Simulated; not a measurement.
# 2H-MoOS monolayer in a perpendicular field, part 2 of 3

Wanted: the out-of-plane response of the 2H-MoOS monolayer. A positive field points along +c.

Plane-wave DFT, PBE-D3(BJ), built-in PAW (the session's first sound run).

So far. Step 2 (Relaxation): The lattice constant a goes from 3.004 to 2.981 Å.

## Step 3: Single point, field 0, start network

A sawtooth potential applies the field, turning back in the middle of the vacuum. With the dipole correction the typed value is the field outside the slab. The induced dipole is small, so the SCF threshold is tight.

The cell differs from the one that the last finished run ended in (c 36.762 → 20.784 Å).

Input file input.yaml:

```yaml
crystal:
  lattice:
    - [2.9812903312, 0.0, 0.0]
    - [-1.4906451656, 2.5818731629, 0.0]
    - [0.0, 0.0, 20.7836960796]
  atoms:
    - { symbol: S, position: [0.3333333333, 0.6666666667, 0.4330317363] }
    - { symbol: Mo, position: [0.0, 0.0, 0.5114971568] }
    - { symbol: O, position: [0.3333333333, 0.6666666667, 0.5669682637] }
kpoints:
  mp_grid: { grid: [18, 18, 1] }
  band_path:
    path: [[0, 0, 0], [0.5, 0, 0], [0.33333333, 0.33333333, 0], [0, 0, 0]]
    npoints: 16
hamiltonian:
  xc: pbe
  dispersion: d3bj
scf:
  occupations: { method: fermi_dirac, width: 0.02585 }
  convergence: { dr2_threshold: 1.0e-10 }
efield:
  axis: 3
  dipole_correction: true
  ramp_position: 0.97
  ramp_width: 0.06
  amplitude: 0
output:
  dos: { projected: true, e_range: [-6, 5] }
  bader: true
  write_potential: true
  write_density: true
  volumetric_format: npy
  elf: true
```

Run with:

```console
> dft run input.yaml --threads 2 --pin off --max-ram 3072MiB --backend cpu --events-out ev --progress --plain --runs-dir out
```

Numbers of over 12 decimals in the logs are rounded to 6 here.

The program printed:

```text
[...]
Crystal: 3 atoms, lattice volume = 159.979 Å³
Basis set: ecut = 420 eV, 3045 PW (Γ)
Bands: 17, of which v1, the nominal top of the filled ones, is band 13 counted from 1 (12 counted from 0)
Symmetry: 6 space group operations
[...]
k-points: 37 of 324 (time reversal used)
[...]
SCF iter   1: F=—  HF=-6427.674541 eV  |F-HF|=—  |Δ(HF+E_count)|=         —  Δρ=5.91e-3  dr2=6.05e-2  ethr=1.77e-3  p=-0.052 e·Å  D=-5.89e-2 V/Å  ΔV_dip=1.22 eV  dr2_dipole=6.24e-4  V_vac-E_F(+/−)=6.12/4.90 eV  ⟨swp⟩=11.0  Hψ=5110  notcnv=0
efield: sawtooth ramp at fractional position 0.9700 (set: `efield.ramp_position`, or a place that a band, a saddle search or an elastic batch's reference lends), width 0.0600; the density the first Hamiltonian is built on has a dipole p = -0.052 e·Å; the dipole correction subtracts the counter field D = -5.89e-2 V/Å, which shifts the + side's vacuum level by +1.22 eV against the − side's; the planar-averaged density in the ramp window peaks in size at 1.4e-5 e/Å³
[...]
SCF iter   2: F=—  HF=-6427.707444 eV  |F-HF|=—  |Δ(HF+E_count)|=   3.29e-2  Δρ=7.99e-3  dr2=3.11e-1  ethr=2.33e-4  p=-0.035 e·Å  D=-4.01e-2 V/Å  ΔV_dip=0.83 eV  dr2_dipole=5.68e-2  V_vac-E_F(+/−)=5.71/4.87 eV  ⟨swp⟩=4.5  Hψ=1933  notcnv=0  recentre
[...]
SCF iter  14: F=-6427.670906 eV  HF=-6427.670906 eV  |F-HF|=1.09e-11  |Δ(HF+E_count)|=  4.37e-11  Δρ=3.48e-8  dr2=1.83e-12  ethr=1.00e-12  p=-0.077 e·Å  D=-8.68e-2 V/Å  ΔV_dip=1.80 eV  dr2_dipole=2.03e-13  V_vac-E_F(+/−)=6.14/4.34 eV  ⟨swp⟩=1.0  Hψ=1494  notcnv=0
SCF 1 converged in 14 iterations: F = -6427.670906 eV  dr2 = 1.83e-12
[...]
NSCF: frozen V_eff on 49 k-points
efield: sawtooth ramp at fractional position 0.9700 (kept from the solve that this one continues, or follows in the run), width 0.0600; the density the first Hamiltonian is built on has a dipole p = -0.077 e·Å; the dipole correction subtracts the counter field D = -8.68e-2 V/Å, which shifts the + side's vacuum level by +1.80 eV against the − side's; the planar-averaged density in the ramp window peaks in size at 4.7e-6 e/Å³
WARN: The output density's exchange-correlation potential varies sharply where the density is thin. Do not read a vacuum level from v_tot or v_xc, or from such a field of the output density. On a cell that repeats whose density bears no net charge and no dipole along the vacuum's axis use v_es (v_loc + v_h of the components); under efield.dipole_correction with no amplitude use v_es + v_field, which holds any externa [...]
SCF converged after 14 iterations
Free energy (F): -6427.670906 eV
[...]
Internal energy: -6427.670906 eV  (E = F + TS)
E sigma→0 (E₀):  -6427.670906 eV
Fermi energy:    -0.548435 eV
Dipole field:    D = -0.086816 V/Å  (p = -0.076753 e·Å, saw-weighted, corrected)
Work function:   Φ+ = 6.1408 eV   Φ− = 4.3365 eV
Levels:          The Fermi level and band energies are counted from a zero that moves with the ramp; work functions are not
[...]
--- Band table (eV; the first three rows and the last of 37) ---
  k-point 0: bands = [... 9 lower, -4.4075, -3.2798, -3.2798, -1.1438, 0.9689, 0.9689, 1.5898, 1.5898]
  k-point 1: bands = [... 9 lower, -4.4125, -3.3542, -3.3298, -1.1952, 0.9417, 0.9952, 1.4673, 1.6110]
  k-point 2: bands = [... 9 lower, -4.4962, -3.5169, -3.4506, -1.3706, 0.8699, 1.0140, 1.2515, 1.7210]
  k-point 36: bands = [... 9 lower, -5.8759, -4.9286, -4.1723, -2.1407, 0.0526, 1.6785, 2.2509, 2.9683]
--- Bader charges: 3 sites ---
  site symbol  charge [e]  shift [e]
     0      S     -0.5709     0.0012
     1     Mo      1.5524     0.0006
     2      O     -0.9815     0.0006
  estimated error of the sums over rays = 4.1e-4 e
```

Elapsed: 20 s, on 2 threads of AMD EPYC 7B13 (Zen 3), shared host; peak memory 0.46 GiB; 40 s of CPU time.

The column dr2 measures how far the density is from self-consistency, as an energy; F and HF (Harris–Foulkes) agree once it is small.

Numbers from this step:

```
gap on the k-mesh                  : 1.196 eV
dipole along the normal            : -0.07675 e·Å
gap along the path                 : 1.196 eV
smallest direct gap along the path : 2.113 eV
step between the vacuum levels     : 1.804 eV
ionisation energy, upper face      : 6.736 eV
electron affinity, upper face      : 5.540 eV
ionisation energy, lower face      : 4.932 eV
gap, the smaller of path and mesh  : 1.196 eV
```

Running mean over a fixed 2.7 Å (it still follows the layers) of the planar mean; the ramp of the sawtooth is left out. Table of electron's electrostatic potential energy less the Fermi level by z:

| z (Å) | electron's electrostatic potential energy less the Fermi level (eV) |
| --- | --- |
| 2.89 | 4.34 |
| 3.32 | 4.34 |
| 3.75 | 4.34 |
| 4.04 | 4.34 |
| 4.47 | 4.34 |
| 4.91 | 4.34 |
| 5.34 | 4.33 |
| 5.77 | 4.32 |
| 6.06 | 4.29 |
| 6.49 | 4.15 |
| 6.93 | 3.61 |
| 7.36 | 1.92 |
| 7.79 | -0.419 |
| 8.23 | -2.63 |
| 8.52 | -3.91 |
| 8.95 | -6.77 |
| 9.38 | -10.7 |
| 9.81 | -13.5 |
| 10.25 | -13.9 |
| 10.54 | -13.6 |
| 10.97 | -12.4 |
| 11.40 | -10.3 |
| 11.84 | -6.60 |
| 12.27 | -2.15 |
| 12.56 | 0.299 |
| 12.99 | 3.05 |
| 13.42 | 5.07 |
| 13.86 | 5.95 |
| 14.29 | 6.10 |
| 14.72 | 6.13 |
| 15.01 | 6.14 |
| 15.44 | 6.14 |
| 15.88 | 6.14 |
| 16.31 | 6.14 |
| 16.74 | 6.14 |
| 17.03 | 6.14 |
| 17.46 | 6.14 |
| 17.90 | 6.14 |

The density of states has structure finer than the step of the table below, so its rows give means over 0.2 eV, whole bins alone (the curve runs from -6 to 1.83 eV). Peaks (eV: height): -5.56: 8.25, -3.41: 16.0, -3.02: 6.36, -1.86: 11.4, -1.62: 6.66, 1.11: 8.25, 1.53: 9.90.

The density of states by energy, zero at the Fermi level of the run, which the smearing sets inside the gap; means over each step:

energy (eV), density of states (states/eV a cell) and a bar:
```
     -5.8        1.2 ######
     -5.6        4.9 #######################
     -5.4        4.0 ###################
     -5.2        3.2 ###############
     -5.0        2.7 #############
     -4.8        2.8 #############
     -4.6        0.9 ####
     -4.4        1.5 #######
     -4.2        0.9 ####
     -4.0        1.1 #####
     -3.8        1.1 #####
     -3.6        1.9 #########
     -3.4        6.3 ##############################
     -3.2        2.8 #############
     -3.0        4.0 ###################
     -2.8        2.1 ##########
     -2.6        0.0 
     -2.4        0.0 
     -2.2        0.0 
     -2.0        0.7 ###
     -1.8        5.0 ########################
     -1.6        2.7 #############
     -1.4        0.5 ##
     -1.2        0.4 ##
     -1.0        0.4 ##
     -0.8        0.4 ##
     -0.6        0.2 #
     -0.4        0.0 
     -0.2        0.0 
      0.0        0.0 
      0.2        0.0 
      0.4        0.0 
      0.6        0.2 #
      0.8        0.6 ###
      1.0        3.3 ################
      1.2        4.1 ###################
      1.4        3.0 ##############
      1.6        5.0 ########################
```

Projected DOS per atom over height of the atomic layer and energy from the Fermi level. Layers: S Mo O from below.

Ten even steps from '0' (0.00 states/eV) to '9' (3.05 states/eV), each cell a mean:
```
291
261
140
000
000
000
000
000
000
041
052
000
000
631
824
201
101
101
113
125
347
123
```
Columns: height of the atomic layer (Å) from 9 to 11.8 (not evenly spaced); rows upwards: energy from the Fermi level (eV) from -5.96 to 1.78.

The electronic bands at the labelled points (eV, zero at the Fermi level of the run, which the smearing sets inside the gap):

| point | band 10 | band 11 | band 12 | band 13 | band 14 | band 15 | band 16 | band 17 |
| --- | --- | --- | --- | --- | --- | --- | --- | --- |
| Γ | -3.86 | -2.73 | -2.73 | -0.60 | 1.52 | 1.52 | 2.14 | 2.14 |
| halfway | -4.88 | -3.25 | -3.07 | -1.69 | 1.11 | 1.42 | 2.09 | 2.92 |
| M | -5.43 | -3.41 | -2.66 | -1.69 | 1.44 | 1.65 | 2.71 | 3.48 |
| halfway | -4.85 | -3.89 | -3.45 | -1.59 | 1.02 | 2.03 | 2.90 | 3.10 |
| K | -5.33 | -4.38 | -3.62 | -1.59 | 0.60 | 2.23 | 2.80 | 3.52 |
| halfway | -4.70 | -3.72 | -3.02 | -1.76 | 0.97 | 1.61 | 1.98 | 3.13 |
| Γ | -3.86 | -2.73 | -2.73 | -0.60 | 1.52 | 1.52 | 2.14 | 2.14 |

Valence density in the ca plane at fractional y = 0.667, with atoms of S and O within 0.2 Å of it. It is the smooth field of the valence electrons, not physical close to the nuclei.

Ten steps, logarithmic in the rise over the least value, from '0' (0.0 e/Å³) to '9' (6.3 e/Å³), each cell a mean:
```
00000000000000000123334565422100000000000000
00000000000000000123334565422100000000000000
00000000000000001234544454443210000000000000
00000000000000002456665444677520000000000000
00000000000000012565565435899631000000000000
00000000000000012565465435899731000000000000
00000000000000002456665444687520000000000000
00000000000000001245554444444210000000000000
```
Columns run along c (16.0 Å, from fractional 0.09 to 0.86 of the cell), rows up along a (3.0 Å). Atoms in or near the plane, at fractional coordinates: S at (0.43, 0.33), O at (0.57, 0.33).

ELF in the ca plane at fractional y = 0.667, with atoms of S and O within 0.2 Å of it. It is the smooth field of the valence electrons, not physical close to the nuclei.

Values, 5 rows by 16 columns, each cell a mean:
```
0.00 0.00 0.00 0.00 0.00 0.02 0.14 0.28 0.27 0.23 0.07 0.01 0.00 0.00 0.00 0.00
0.00 0.00 0.00 0.00 0.01 0.14 0.54 0.64 0.28 0.27 0.40 0.08 0.00 0.00 0.00 0.00
0.00 0.00 0.00 0.00 0.05 0.55 0.89 0.55 0.40 0.57 0.78 0.34 0.01 0.00 0.00 0.00
0.00 0.00 0.00 0.00 0.06 0.61 0.90 0.35 0.41 0.57 0.74 0.40 0.02 0.00 0.00 0.00
0.00 0.00 0.00 0.00 0.01 0.28 0.75 0.76 0.32 0.38 0.62 0.16 0.00 0.00 0.00 0.00
```
Columns run along c (16.0 Å, from fractional 0.09 to 0.86 of the cell), rows up along a (3.0 Å). Atoms in or near the plane, at fractional coordinates: S at (0.43, 0.33), O at (0.57, 0.33).

Electrostatic potential energy in the ca plane at fractional y = 0.667, with atoms of S and O within 0.2 Å of it. With pseudopotentials it is smooth inside the atoms' cores, unlike the true potential.

Ten even steps from '0' (-38 eV) to '9' (5 eV), each cell a mean:
```
99999999999999988875336899999999999999999999
99999999999999988874336899999999999999999999
99999999999999866776557889999999999999999999
99999999999998510367776348999999999999999999
99999999999997201047882004999999999999999999
99999999999997101047871004999999999999999999
99999999999998400267775237999999999999999999
99999999999999865676567889999999999999999999
```
Columns run along c (16.0 Å, from fractional 0.15 to 0.92 of the cell; values clipped at the 3rd and 97th percentile), rows up along a (3.0 Å). Atoms in or near the plane, at fractional coordinates: S at (0.43, 0.33), O at (0.57, 0.33).

The gap is 1.20 eV, with the valence edge 6.74 eV and the conduction edge 5.54 eV under the upper vacuum level.

## Step 4: Atoms held, field 0.05 V/Å

Changes to input.yaml since step 3:

```diff
@@ -25,6 +25,4 @@
   ramp_width: 0.06
-  amplitude: 0
+  amplitude: 0.05
 output:
-  dos: { projected: true, e_range: [-6, 5] }
-  bader: true
   write_potential: true
@@ -32,2 +30 @@
   volumetric_format: npy
-  elf: true
```

The program printed:

```text
[...]
Crystal: 3 atoms, lattice volume = 159.979 Å³
Basis set: ecut = 420 eV, 3045 PW (Γ)
Bands: 17, of which v1, the nominal top of the filled ones, is band 13 counted from 1 (12 counted from 0)
Symmetry: 6 space group operations
[...]
k-points: 37 of 324 (time reversal used)
[...]
--- Band table (eV; the first three rows and the last of 37) ---
  k-point 0: bands = [... 9 lower, -4.4218, -3.2910, -3.2910, -1.1511, 0.9601, 0.9601, 1.5766, 1.5766]
  k-point 1: bands = [... 9 lower, -4.4264, -3.3658, -3.3410, -1.2026, 0.9330, 0.9863, 1.4539, 1.5980]
  k-point 2: bands = [... 9 lower, -4.5087, -3.5298, -3.4622, -1.3782, 0.8599, 1.0045, 1.2395, 1.7086]
  k-point 36: bands = [... 9 lower, -5.8852, -4.9354, -4.1825, -2.1514, 0.0423, 1.6653, 2.2410, 2.9557]
[key lines of the parts left out:]
SCF converged after 14 iterations
Free energy (F): -6427.667297 eV
Fermi energy:    -0.557301 eV
Dipole field:    D = -0.076480 V/Å  (p = -0.067616 e·Å, saw-weighted, corrected)
```

Run time: 10 s. Hardware: 2 threads; peak memory 0.44 GiB; 20 s of CPU time.

The dipole is -0.0676 e·Å, 0.00914 e·Å from its value without field, and the gap 1.193 eV.

## Step 5: Atoms held, field -0.05 V/Å

Changes to input.yaml since step 4:

```diff
@@ -25,3 +25,3 @@
   ramp_width: 0.06
-  amplitude: 0.05
+  amplitude: -0.05
 output:
```

The program printed:

```text
[...]
Crystal: 3 atoms, lattice volume = 159.979 Å³
Basis set: ecut = 420 eV, 3045 PW (Γ)
Bands: 17, of which v1, the nominal top of the filled ones, is band 13 counted from 1 (12 counted from 0)
Symmetry: 6 space group operations
[...]
k-points: 37 of 324 (time reversal used)
[...]
--- Band table (eV; the first three rows and the last of 37) ---
  k-point 0: bands = [... 9 lower, -4.3933, -3.2688, -3.2688, -1.1366, 0.9775, 0.9775, 1.6028, 1.6028]
  k-point 1: bands = [... 9 lower, -4.3988, -3.3427, -3.3186, -1.1880, 0.9502, 1.0039, 1.4806, 1.6239]
  k-point 2: bands = [... 9 lower, -4.4838, -3.5041, -3.4392, -1.3632, 0.8798, 1.0233, 1.2633, 1.7332]
  k-point 36: bands = [... 9 lower, -5.8668, -4.9220, -4.1622, -2.1301, 0.0628, 1.6915, 2.2606, 2.9808]
[key lines of the parts left out:]
SCF converged after 14 iterations
Free energy (F): -6427.674972 eV
Fermi energy:    -0.539729 eV
Dipole field:    D = -0.097154 V/Å  (p = -0.085893 e·Å, saw-weighted, corrected)
```

It took 10 s on 2 threads; peak memory 0.46 GiB.

The dipole is -0.0859 e·Å, -0.00914 e·Å from its value without field, and the gap 1.199 eV.

## Step 6: Atoms held, field 0.1 V/Å

Changes to input.yaml since step 5:

```diff
@@ -23,5 +23,5 @@
   dipole_correction: true
-  ramp_position: 0.97
-  ramp_width: 0.06
-  amplitude: -0.05
+  ramp_position: 0.9211
+  ramp_width: 0.1391
+  amplitude: 0.1
 output:
```

The program printed:

```text
[...]
Crystal: 3 atoms, lattice volume = 159.979 Å³
Basis set: ecut = 420 eV, 3045 PW (Γ)
Bands: 17, of which v1, the nominal top of the filled ones, is band 13 counted from 1 (12 counted from 0)
Symmetry: 6 space group operations
[...]
k-points: 37 of 324 (time reversal used)
[...]
--- Band table (eV; the first three rows and the last of 37) ---
  k-point 0: bands = [... 9 lower, -4.4040, -3.2701, -3.2701, -1.1263, 0.9835, 0.9835, 1.5956, 1.5956]
  k-point 1: bands = [... 9 lower, -4.4082, -3.3452, -3.3202, -1.1779, 0.9564, 1.0095, 1.4726, 1.6171]
  k-point 2: bands = [... 9 lower, -4.4890, -3.5106, -3.4417, -1.3536, 0.8818, 1.0271, 1.2596, 1.7283]
  k-point 36: bands = [... 9 lower, -5.8624, -4.9100, -4.1605, -2.1299, 0.0641, 1.6842, 2.2632, 2.9751]
[key lines of the parts left out:]
SCF converged after 14 iterations
Free energy (F): -6427.664145 eV
Fermi energy:    -0.534042 eV
Dipole field:    D = -0.066129 V/Å  (p = -0.058465 e·Å, saw-weighted, corrected)
```

It took 10 s on 2 threads; peak memory 0.46 GiB.

The dipole is -0.0585 e·Å, 0.0183 e·Å from its value without field, and the gap 1.190 eV.

## Step 7: Atoms held, field 0.2 V/Å

Changes to input.yaml since step 6:

```diff
@@ -25,3 +25,3 @@
   ramp_width: 0.1391
-  amplitude: 0.1
+  amplitude: 0.2
 output:
```

The program printed:

```text
[...]
Crystal: 3 atoms, lattice volume = 159.979 Å³
Basis set: ecut = 420 eV, 3045 PW (Γ)
Bands: 17, of which v1, the nominal top of the filled ones, is band 13 counted from 1 (12 counted from 0)
Symmetry: 6 space group operations
[...]
k-points: 37 of 324 (time reversal used)
[...]
--- Band table (eV; the first three rows and the last of 37) ---
  k-point 0: bands = [... 9 lower, -4.4181, -3.2778, -3.2778, -1.1265, 0.9805, 0.9805, 1.5839, 1.5839]
  k-point 1: bands = [... 9 lower, -4.4215, -3.3538, -3.3281, -1.1782, 0.9535, 1.0063, 1.4601, 1.6056]
  k-point 2: bands = [... 9 lower, -4.4994, -3.5219, -3.4502, -1.3542, 0.8758, 1.0228, 1.2501, 1.7182]
  k-point 36: bands = [... 9 lower, -5.8666, -4.9089, -4.1661, -2.1367, 0.0580, 1.6725, 2.2581, 2.9645]
[key lines of the parts left out:]
SCF converged after 15 iterations
Free energy (F): -6427.659214 eV
Fermi energy:    -0.537176 eV
Dipole field:    D = -0.045413 V/Å  (p = -0.040150 e·Å, saw-weighted, corrected)
```

Wall time 11 s (2 threads); peak memory 0.46 GiB.

The dipole is -0.0401 e·Å, 0.0366 e·Å from its value without field, and the gap 1.185 eV.

## Step 8: Single point, field 0.3 V/Å

Changes to input.yaml since step 7:

```diff
@@ -23,6 +23,8 @@
   dipole_correction: true
-  ramp_position: 0.9211
-  ramp_width: 0.1391
-  amplitude: 0.2
+  ramp_position: 0.9176
+  ramp_width: 0.146
+  amplitude: 0.3
 output:
+  dos: { projected: true, e_range: [-6, 5] }
+  bader: true
   write_potential: true
@@ -30 +32,2 @@
   volumetric_format: npy
+  elf: true
```

The program printed:

```text
[...]
Crystal: 3 atoms, lattice volume = 159.979 Å³
Basis set: ecut = 420 eV, 3045 PW (Γ)
Bands: 17, of which v1, the nominal top of the filled ones, is band 13 counted from 1 (12 counted from 0)
Symmetry: 6 space group operations
[...]
k-points: 37 of 324 (time reversal used)
[...]
k-point 2: bands = [... 9 lower, -4.5101, -3.5335, -3.4590, -1.3550, 0.8691, 1.0181, 1.2402, 1.7078]
  k-point 36: bands = [... 9 lower, -5.8714, -4.9080, -4.1717, -2.1437, 0.0517, 1.6604, 2.2525, 2.9535]
--- Bader charges: 3 sites ---
  site symbol  charge [e]  shift [e]
     0      S     -0.5832     0.0012
     1     Mo      1.5550     0.0006
     2      O     -0.9718     0.0006
  estimated error of the sums over rays = 4.3e-4 e
[key lines of the parts left out:]
SCF converged after 13 iterations
Free energy (F): -6427.656116 eV
Fermi energy:    -0.540655 eV
Dipole field:    D = -0.024669 V/Å  (p = -0.021810 e·Å, saw-weighted, corrected)
```

Wall time 21 s (2 threads); peak memory 0.47 GiB.

The dipole is -0.0218 e·Å, 0.0549 e·Å from its value without field, and the gap 1.179 eV.

(Part 2 of 3 ends here.)

[Logs are printed without paths, hosts, clocks, repeated set-up lines and the standing remarks that a program may print on its own settings, such as how far it seeks lower states.]

[Hosts, paths, dates, database ids (printed as entryN), source tags and the programs' standing remarks are cut or masked in the printed files.]

[Maps of the electrostatic potential energy from the program leave out the sawtooth potential of an applied field or a dipole correction, so their vacuum need not be flat; planar profiles and work functions include it.]

[The density of states shown here was stored with 400 of the rows of the run's finer table, so its peaks can read low, often by over a quarter, or be missed, and its means over a window can be off by a tenth or more.]
